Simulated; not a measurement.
# From PBE to G0W0: Te2Pt (1T monolayer)

Aim: the quasiparticle gap of Te2Pt (1T monolayer), starting from PBE.

Main program and level: unnamed code; PBE, then G0W0 on it, plane waves, PAW.

## (1) Starting point

The cell holds 3 atoms: 1 Pt and 2 Te. Its edges and angles: a = 4.139 Å, b = 4.139 Å, c = 33.900 Å, α = 90.0°, β = 90.0°, γ = 120.0°. Vacuum lies along c.

The start is a generated structure, not a measured one. Spin-orbit coupling is left out unless a step names it. The Coulomb interaction is cut off across the vacuum.

## (2) Relaxation

The structure is relaxed first.

This step: DFT, PBE, plane waves, PAW; PAW set soft_1.

Contents of input.yaml:

```yaml
crystal:
  lattice:
    - [4.13854172, 0.0, 0.0]
    - [-2.06927086, 3.5840822641, 0.0]
    - [0.0, 0.0, 33.9]
  atoms:
    - { symbol: Pt, position: [0.0, 0.0, 0.5] }
    - { symbol: Te, position: [0.3333333333, 0.6666666667, 0.5496061027] }
    - { symbol: Te, position: [0.6666666667, 0.3333333333, 0.4503938973] }
  periodic: [true, true, false]
kpoints:
  mp_grid: { grid: [6, 6, 1] }
hamiltonian:
  xc: pbe
  pseudopotentials: { kind: paw, paw: { folder: soft_1 } }
scf:
  occupations: { method: fermi_dirac, width: 0.02 }
relax:
  f_tol: 0.01
  max_steps: 100
  cell: {}
```

Run with:

```
$ dft run input.yaml --threads 4 --pin off --max-ram 17510MiB --backend cpu --events-out ev --progress --plain --runs-dir out
```

Numbers of over 12 decimals in the logs are rounded to 6 here.

What it wrote:

```text
Engine: dft, aarch64-unknown-linux-gnu
Pseudopotentials: kind: paw
Pseudopotential: Pt, paw, valence charge 18, recommended cutoff 420 eV (normal), soft_1/Pt.paw
Pseudopotential: Te, paw, valence charge 16, recommended cutoff 420 eV (normal), soft_1/Te.paw
Functional definition: PBE
  parameter kappa = 0.804
  parameter beta = 0.066725
  exchange = pbe_x(kappa = kappa, mu = beta*pi^2/3)
  correlation = pbe_c(beta = beta)
Crystal: 3 atoms, lattice volume = 502.834 Å³
Basis set: ecut = 420 eV, 9689 PW (Γ), exchange–correlation on 60×60×480 points (8 copies of the dense FFT grid, shifted against one another)
Bands: 30, of which v1, the nominal top of the filled ones, is band 25 counted from 1 (24 counted from 0)
Symmetry: 12 space group operations
Space group: P-3m1 (ITA 164), of the structure as read, at distance tolerance 8.0e-5 Å
k-points: 7 of 36
Non-local potential: Pt, projectors of the file, l = 0: 3, l = 1: 2, l = 2: 2, l = 3: 1
Non-local potential: Te, projectors of the file, l = 0: 2, l = 1: 2, l = 2: 2, l = 3: 1
PAW form: soft (Blöchl's): semilocal exchange-correlation on the pseudo side does not see the compensation charge
PAW one-centre angular grid: Pt, 590 points (default); XC on 64 Gauss nodes
PAW one-centre angular grid: Te, 590 points (default); XC on 64 Gauss nodes
Initial density: superposition of atomic densities (neutral atoms: chi_scale 0, normalization atom)
Initial wavefunctions: pseudopotential atomic-orbital guess
Functional: x = pbe(κ = 0.804, μ = 0.219515), c = pbe(β = 0.066725)
SCF iter   1: F=—  HF=-26485.353355 eV  |F-HF|=—  |Δ(HF+E_count)|=         —  Δρ=2.29e-2  dr2=2.61e0  ethr=3.10e-3  ⟨swp⟩=15.4  Hψ=1390  notcnv=0
preconditioner: auto → Resta (q_TF=auto, 1.857 Å⁻¹)  ε∞=2.2  [insulator: Δε(μ)=0.747 eV  Ē_g=7.140 eV  σ=0.020 eV  W_gap=1.00  n_scr=62 (ndim 8)  ℏωp=7.8 eV  f_vac=0.777  D(μ)=0.00/eV (n_scr^D=0)  ε∞_Penn≈2.2  vacuum switching on, ρ_ref=3.7e-3 e/Å³]
SCF iter   2: F=—  HF=-26485.413561 eV  |F-HF|=—  |Δ(HF+E_count)|=   6.02e-2  Δρ=1.60e-2  dr2=3.44e0  ethr=3.10e-3  ⟨swp⟩=3.9  Hψ=560  notcnv=0  defer=2
preconditioner: auto → LDOS  [insulator: Δε(μ)=0.130 eV  Ē_g=7.518 eV  σ=0.020 eV  W_gap=0.89  n_scr=62 (ndim 8)  ℏωp=7.8 eV  f_vac=0.778  D(μ)=0.96/eV (n_scr^D=6)  ε∞_Penn≈2.1  β→1.0]
SCF iter   3: F=—  HF=-26484.884431 eV  |F-HF|=—  |Δ(HF+E_count)|=   5.29e-1  Δρ=3.59e-3  dr2=4.57e-2  ethr=3.10e-3  ⟨swp⟩=3.1  Hψ=363  notcnv=0  defer=1
SCF iter   4: F=—  HF=-26484.883778 eV  |F-HF|=—  |Δ(HF+E_count)|=   6.53e-4  Δρ=1.01e-3  dr2=8.32e-3  ethr=9.14e-5  ⟨swp⟩=5.1  Hψ=569  notcnv=0  defer=2
SCF iter   5: F=—  HF=-26484.882033 eV  |F-HF|=—  |Δ(HF+E_count)|=   1.75e-3  Δρ=2.71e-4  dr2=5.90e-4  ethr=1.66e-5  ⟨swp⟩=4.1  Hψ=477  notcnv=0  defer=2
SCF iter   6: F=—  HF=-26484.882270 eV  |F-HF|=—  |Δ(HF+E_count)|=   2.37e-4  Δρ=5.61e-5  dr2=2.72e-5  ethr=1.18e-6  ⟨swp⟩=3.3  Hψ=441  notcnv=0  defer=2
SCF iter   7: F=—  HF=-26484.882346 eV  |F-HF|=—  |Δ(HF+E_count)|=   7.58e-5  Δρ=1.98e-5  dr2=1.82e-6  ethr=5.45e-8  ⟨swp⟩=3.3  Hψ=363  notcnv=0  defer=2
SCF iter   8: F=-26484.882347 eV  HF=-26484.882347 eV  |F-HF|=1.84e-7  |Δ(HF+E_count)|=   1.05e-6  Δρ=2.64e-6  dr2=2.99e-8  ethr=2.00e-10  ⟨swp⟩=5.0  Hψ=1194  notcnv=0
SCF 1 converged in 8 iterations: F = -26484.882347 eV  dr2 = 2.99e-8
  greatest PAW one-centre occupation: 1.000 electrons in one spin orbital (limit 2), on the Pt atom at site 0 (counted from 0), in its partial waves of l = 0
relax step   1: F+E_penalty+E_count = -26484.88234675 eV  Δ(F+E_penalty+E_count) = +0.000e0 eV  max|allowed force component| = 2.394e0 eV/Å  Δτ_max = 0.0000 Å  P = -6.483 N/m  Ω = 502.834 Å³  fix = [c, alpha, beta]  reactions: c -0.000 N/m  (8 SCF iters, dr2 threshold 1.00e-7 eV, accepted)
[...]
relax step   2: F+E_penalty+E_count = -26485.68862181 eV  Δ(F+E_penalty+E_count) = -8.063e-1 eV  max|allowed force component| = 1.210e0 eV/Å  Δτ_max = 0.1975 Å  P = -4.116 N/m  Ω = 495.866 Å³  energy of the carried Pulay correction = +2.299e-4 eV  fix = [c, alpha, beta]  reactions: c -0.000 N/m  (9 SCF iters, dr2 threshold 3.00e-7 eV, accepted)
[...]
relax step   3: F+E_penalty+E_count = -26485.80526793 eV  Δ(F+E_penalty+E_count) = -1.166e-1 eV  max|allowed force component| = 1.020e0 eV/Å  Δτ_max = 0.1805 Å  P = +2.854 N/m  Ω = 472.951 Å³  energy of the carried Pulay correction = +1.009e-3 eV  fix = [c, alpha, beta]  reactions: c +0.000 N/m  (7 SCF iters, dr2 threshold 3.00e-7 eV, accepted)
[...]
relax step   4: F+E_penalty+E_count = -26485.89226096 eV  Δ(F+E_penalty+E_count) = -8.699e-2 eV  max|allowed force component| = 1.388e-1 eV/Å  Δτ_max = 0.0880 Å  P = -0.698 N/m  Ω = 480.248 Å³  energy of the carried Pulay correction = +7.571e-4 eV  fix = [c, alpha, beta]  reactions: c -0.000 N/m  (7 SCF iters, dr2 threshold 3.00e-7 eV, accepted)
[...]
relax step   5: F+E_penalty+E_count = -26485.89564388 eV  Δ(F+E_penalty+E_count) = -3.383e-3 eV  max|allowed force component| = 1.043e-2 eV/Å  Δτ_max = 0.0059 Å  P = -0.136 N/m  Ω = 477.157 Å³  energy of the carried Pulay correction = +8.635e-4 eV  fix = [c, alpha, beta]  reactions: c -0.000 N/m  (5 SCF iters, dr2 threshold 3.00e-7 eV, accepted)
[...]
relax step   6: F+E_penalty+E_count = -26485.89582363 eV  Δ(F+E_penalty+E_count) = -1.797e-4 eV  max|allowed force component| = 4.174e-3 eV/Å  Δτ_max = 0.0011 Å  P = -0.005 N/m  Ω = 476.027 Å³  energy of the carried Pulay correction = +9.025e-4 eV  fix = [c, alpha, beta]  reactions: c -0.000 N/m  (5 SCF iters, dr2 threshold 2.60e-8 eV, accepted)
[...]
relax step   7: F+E_penalty+E_count = -26485.89463935 eV  Δ(F+E_penalty+E_count) = +1.184e-3 eV  max|allowed force component| = 4.520e-3 eV/Å  Δτ_max = 0.0000 Å  P = +0.001 N/m  Ω = 476.027 Å³  fix = [c, alpha, beta]  reactions: c +0.000 N/m  stress off target by 1.14e-3 N/m on what of the cell is left free  SCF on the basis re-selected at this cell (its energy is not comparable with the rows above)  (7 SCF iters)
basis re-selected at this cell: Δ(F+E_penalty+E_count) = +1.184e-3 eV, ΔP = +0.006 N/m vs the last step (what re-selecting the basis moved, of the pressure what is left beyond the Pulay correction that the steps carried, after the strain that the cell walked since its last selection, with what the two solves' SCF thresholds leave and, on support functions, any second-order correction that the steps lacked; it is no measure of the basis error at this ecutwfc). The dense FFT grid was sized anew with the basis: this SCF ran on 27×27×240 points, the steps before it on 30×30×240, so part of this shift can come from that change (see relax.cell in the input reference). [rest of the remark cut]
SCF converged after 7 iterations
Free energy (F): -26485.894639 eV
Harris-Foulkes:  -26485.894639 eV  (|F-HF|=2.55e-11)
Internal energy: -26485.894639 eV  (E = F + TS)
E sigma→0 (E₀):  -26485.894639 eV
Fermi energy:    -4.308916 eV
--- Per-component energies (eV) ---
  E_band       = -1594.214648
  E_kinetic    = 940.073580
  E_local      = -119190.797036  (includes V_loc(G=0)·N_el)
  E_nonlocal   = 334.209261
  E_hartree    = 58952.984042
  E_xc         = -476.773909
  E_vxc        = -474.511349  (∫ρ·V_xc dr)
  E_paw        = -18826.064257  (= ΣΔE_a)
  E_vpaw       = -1109.158358  (= ΣTr[D̂ρ^β])
  E_aug_tail   = 0.001249  (compensation charges beyond the density's cutoff)
  E_ewald      = 51780.472431
  E_smearing   = -0.000000  (= −TS)
  E_closure    = -0.000000  (closes the sum)
  Σ components = -26485.894639   (vs F -26485.894639, Δ=0.00e0)
--- Forces (eV/Å), atoms counted from 1 ---
  atom   1  Pt    -0.00000000     0.00000000     0.00000000
  atom   2  Te     0.00000000     0.00000000     0.00451973
  atom   3  Te    -0.00000000     0.00000000    -0.00451973
  max |Σ_I F_I| component: 1.05e-30 eV/Å
--- 2D stress c σ (N/m, compression-positive) ---
        0.001139      -0.000000       0.000000
       -0.000000       0.001139       0.000000
        0.000000       0.000000       0.000000
  P = ½ c Tr σ = 0.0011 N/m
--- Relaxed structure (6 steps of the walk, 6 accepted, 1 SCFs on fresh bases) ---
  F+E_penalty+E_count = -26485.89463935 eV   max|allowed force component| = 4.520e-3 eV/Å   (the final SCF, on the basis selected at the relaxed cell)
  cell:  # Å, volume = 476.0271 Å³
    - [4.026713, 0, 0]
    - [-2.013356, 3.487236, 0]
    - [0, 0, 33.9]
  atoms:
    - { symbol: Pt, position: [0, 0, 0.500000] }
    - { symbol: Te, position: [0.333333, 0.666667, 0.540911] }
    - { symbol: Te, position: [0.666667, 0.333333, 0.459089] }
```

Run time: 12 s. Hardware: 4 threads of Arm Neoverse V1, shared host; peak memory 0.79 GiB; 44 s of CPU time.

Step by step:

```
step  energy less that of the first step (eV)  largest force component (eV/Å)  volume (Å³)
   1                                   0.0000                          2.3944       502.83
   2                                  -0.8063                          1.2099       495.87
   3                                  -0.9229                          1.0204       472.95
   4                                  -1.0099                          0.1388       480.25
   5                                  -1.0133                          0.0104       477.16
   6                                  -1.0135                          0.0042       476.03
  7*                                  -1.0123                          0.0045       476.03
```

Relaxation steps marked * repeat the geometry before them on a plane-wave basis chosen anew for their cell, so energy and pressure can jump there.

The run keeps the 12 symmetry operations that it works with, so distortions that break them were not tested.

```
cell as run  before  after  change
      a (Å)   4.139  4.027  -2.7 %
      b (Å)   4.139  4.027  -2.7 %
```

The atoms that moved most (Å, along periodic axes as changes of fractional coordinates times the final cell, across vacuum about the mean position):

```
atom     dx     dy      dz  length
 Te3  0.000  0.000   0.295   0.295
 Te2  0.000  0.000  -0.295   0.295
```

The relaxed structure:

```cif
data_structure
_symmetry_space_group_name_H-M 'P 1'
_symmetry_Int_Tables_number 1
_cell_length_a 4.0267
_cell_length_b 4.0267
_cell_length_c 33.9000
_cell_angle_alpha 90.000
_cell_angle_beta 90.000
_cell_angle_gamma 120.000
_cell_volume 476.03
loop_
_atom_site_label
_atom_site_type_symbol
_atom_site_fract_x
_atom_site_fract_y
_atom_site_fract_z
_atom_site_occupancy
Pt1 Pt 0.00000 0.00000 0.50000 1
Te2 Te 0.33333 0.66667 0.54091 1
Te3 Te 0.66667 0.33333 0.45909 1
```

## (3) Bands along the symmetry lines

Levels along a band path and on the mesh show where this functional puts the band edges.

The cell differs from the one that the last finished run ended in (c 33.900 → 28.700 Å).

Contents of input.yaml:

```yaml
crystal:
  lattice:
    - [4.0267128038, 0.0, 0.0]
    - [-2.0133564019, 3.4872355818, 0.0]
    - [0.0, 0.0, 28.7]
  atoms:
    - { symbol: Pt, position: [0.0, 0.0, 0.5] }
    - { symbol: Te, position: [0.3333333333, 0.6666666667, 0.5483232634] }
    - { symbol: Te, position: [0.6666666667, 0.3333333333, 0.4516767366] }
  periodic: [true, true, false]
kpoints:
  mp_grid: { grid: [6, 6, 1] }
  band_path:
    path:
      - [0, 0, 0]
      - [0.5, 0, 0]
      - [0.3333333333333, 0.3333333333333, 0]
      - [0, 0, 0]
    npoints: 10
hamiltonian:
  xc: pbe
  pseudopotentials: { kind: paw, paw: { folder: soft_1 } }
scf:
  occupations: { method: fermi_dirac, width: 0.02 }
  n_extra_bands: 5
output:
  eigenvalues: true
  forces: true
  stress: true
  write_density: true
  write_potential: true
  elf: true
  volumetric_format: npy
```

What it wrote:

```text
[...]
Crystal: 3 atoms, lattice volume = 403.008 Å³
Basis set: ecut = 420 eV, 7907 PW (Γ), exchange–correlation on 54×54×384 points (8 copies of the dense FFT grid, shifted against one another)
Bands: 30, of which v1, the nominal top of the filled ones, is band 25 counted from 1 (24 counted from 0)
Symmetry: 12 space group operations
[...]
k-points: 7 of 36
[...]
SCF iter   1: F=—  HF=-26486.342265 eV  |F-HF|=—  |Δ(HF+E_count)|=         —  Δρ=2.52e-2  dr2=2.40e0  ethr=3.10e-3  ⟨swp⟩=16.3  Hψ=1530  notcnv=0
[...]
SCF iter   8: F=-26485.894644 eV  HF=-26485.894644 eV  |F-HF|=1.69e-8  |Δ(HF+E_count)|=   7.49e-7  Δρ=2.59e-6  dr2=2.56e-8  ethr=2.00e-10  ⟨swp⟩=23.4  Hψ=2243  notcnv=0
SCF 1 converged in 8 iterations: F = -26485.894644 eV  dr2 = 2.56e-8
[...]
NSCF: frozen V_eff on 31 k-points
WARN: The output density's exchange-correlation potential varies sharply where the density is thin. Do not read a vacuum level from v_tot or v_xc, or from such a field of the output density. On a cell that repeats whose density bears no net charge and no dipole along the vacuum's axis use v_es (v_loc + v_h of the components); under efield.dipole_correction with no amplitude use v_es + v_field, which holds any externa [...]
SCF converged after 8 iterations
Free energy (F): -26485.894644 eV
[...]
Internal energy: -26485.894644 eV  (E = F + TS)
E sigma→0 (E₀):  -26485.894644 eV
Fermi energy:    -4.308879 eV
[...]
--- Forces (eV/Å), atoms counted from 1 ---
  atom   1  Pt     0.00000000     0.00000000     0.00000000
  atom   2  Te    -0.00000000     0.00000000     0.00450846
  atom   3  Te     0.00000000     0.00000000    -0.00450846
  max |Σ_I F_I| component: 8.67e-19 eV/Å
--- 2D stress c σ (N/m, compression-positive) ---
        0.001140       0.000000       0.000000
       -0.000000       0.001140       0.000000
        0.000000       0.000000       0.000000
  P = ½ c Tr σ = 0.0011 N/m
--- Band table (eV; the first three rows and the last of 7) ---
  k-point 0: bands = [... 21 lower, -6.6657, -5.4082, -4.7955, -4.7955, -2.4643, -2.4643, -0.9822 (-0.9828°), -0.7028, ... 1 higher]
  k-point 1: bands = [... 21 lower, -7.1723, -5.5221, -5.0922, -5.0345, -3.7989, -2.7471, -0.3420, -0.1996, ... 1 higher]
  k-point 2: bands = [... 21 lower, -7.5764, -6.7052, -6.0545, -5.7008, -3.5848, -2.7857, -1.3651, 0.4385, ... 1 higher]
  k-point 6: bands = [... 21 lower, -7.8344, -7.2197, -6.4302, -6.4302, -3.6985, -3.6985, -0.3665, 1.8026, ... 1 higher]
  ° read free of the cell's end (the report's vacuum.weakly_bound_levels)
```

Run time: 4.2 s. Hardware: 4 threads; peak memory 0.69 GiB.

Numbers from this step:

```
filled bands                    : 25
gap                             : 0.7993 eV
valence top at                  : Γ
conduction bottom at            : k = (0.200, 0.000, 0.000)
least direct gap                : 1.021 eV
cell height                     : 28.7 Å
thickness between outer atoms   : 2.774 Å
ionisation potential (top face) : 4.795 eV
electron affinity (top face)    : 3.996 eV
```

Over mesh and path the gap is 0.799 eV, from k = Γ to k = (0.200, 0.000, 0.000). The least direct gap found is 1.021 eV, at k = (0.200, 0.000, 0.000). On the 6×6×1 mesh alone the same run gives 0.997 eV, so that mesh misses an edge of PBE: 0.997 − 0.799 = +0.198 eV. The program's warnings for this run: xc potential rough in thin density.

Electronic bands along the path, in eV, zero at the top of the highest nominally filled band:

```
  point  band 22  band 23  band 24  band 25  band 26  band 27  band 28  band 29
      Γ    -1.87    -0.61     0.00     0.00     2.33     2.33     3.81     4.09
halfway    -2.68    -1.24    -0.72    -0.41     0.81     1.98     3.93     4.89
      M    -2.86    -2.53    -2.04    -1.58     1.68     2.07     3.17     5.04
halfway    -2.93    -2.75    -1.58    -1.54     1.23     1.53     3.97     6.05
      K    -3.04    -2.42    -1.63    -1.63     1.10     1.10     4.43     6.60
halfway    -2.80    -1.34    -1.32    -0.29     1.06     1.33     4.70     5.05
      Γ    -1.87    -0.61     0.00     0.00     2.33     2.33     3.81     4.09
```

ELF in the ca plane at fractional y = 0.000, with atoms of Pt within 0.2 Å of it. It is the smooth field of the valence electrons, not physical close to the nuclei.

Values, 6 rows by 16 columns, each cell a mean:
```
0.00 0.00 0.00 0.00 0.00 0.01 0.06 0.26 0.51 0.46 0.22 0.04 0.01 0.00 0.00 0.00
0.00 0.00 0.00 0.00 0.01 0.09 0.32 0.43 0.34 0.35 0.43 0.27 0.06 0.01 0.00 0.00
0.00 0.00 0.00 0.00 0.03 0.28 0.63 0.53 0.31 0.37 0.57 0.60 0.20 0.02 0.00 0.00
0.00 0.00 0.00 0.00 0.02 0.23 0.58 0.54 0.32 0.38 0.56 0.54 0.16 0.01 0.00 0.00
0.00 0.00 0.00 0.00 0.00 0.05 0.20 0.36 0.37 0.36 0.34 0.17 0.03 0.00 0.00 0.00
0.00 0.00 0.00 0.00 0.00 0.01 0.04 0.26 0.55 0.51 0.21 0.03 0.00 0.00 0.00 0.00
```
Columns run along c (16.0 Å, from fractional 0.20 to 0.75 of the cell), rows up along a (4.0 Å). Atoms in or near the plane, at fractional coordinates: Pt at (0.50, 0.00).

Valence density in the ca plane at fractional y = 0.000, with atoms of Pt within 0.2 Å of it. It is the smooth field of the valence electrons, not physical close to the nuclei.

Ten steps, logarithmic in the rise over the least value, from '0' (0 e/Å³) to '9' (11 e/Å³), each cell a mean:
```
00000000000000000001237999631100000000000000
00000000000000000001135777531100000000000000
00000000000000000011223444322110000000000000
00000000000000000012222222222210000000000000
00000000000000000112222212222211000000000000
00000000000000000112222212222211000000000000
00000000000000000112222222222211000000000000
00000000000000000011222333222110000000000000
00000000000000000001224565421100000000000000
00000000000000000001136898631100000000000000
00000000000000000001247999731100000000000000
```
Columns run along c (16.0 Å, from fractional 0.20 to 0.75 of the cell), rows up along a (4.0 Å). Atoms in or near the plane, at fractional coordinates: Pt at (0.50, 0.00).

[end of part 1 of 2]

[Paths, hosts, dates, memory and timing lines, banners, echoed tables and standing remarks are left out of the program output.]

[Logs are printed without paths, hosts, clocks, repeated set-up lines and the standing remarks that a program may print on its own settings, such as how far it seeks lower states.]

[Runs of the session that timed out or met a known fault of the program may be left out.]

[Cells called generated may have been cut or substituted from an entry of the Crystallography Open Database or the Materials Project.]

[Hosts, paths, dates, database ids (printed as entryN), source tags and the programs' standing remarks are cut or masked in the printed files.]
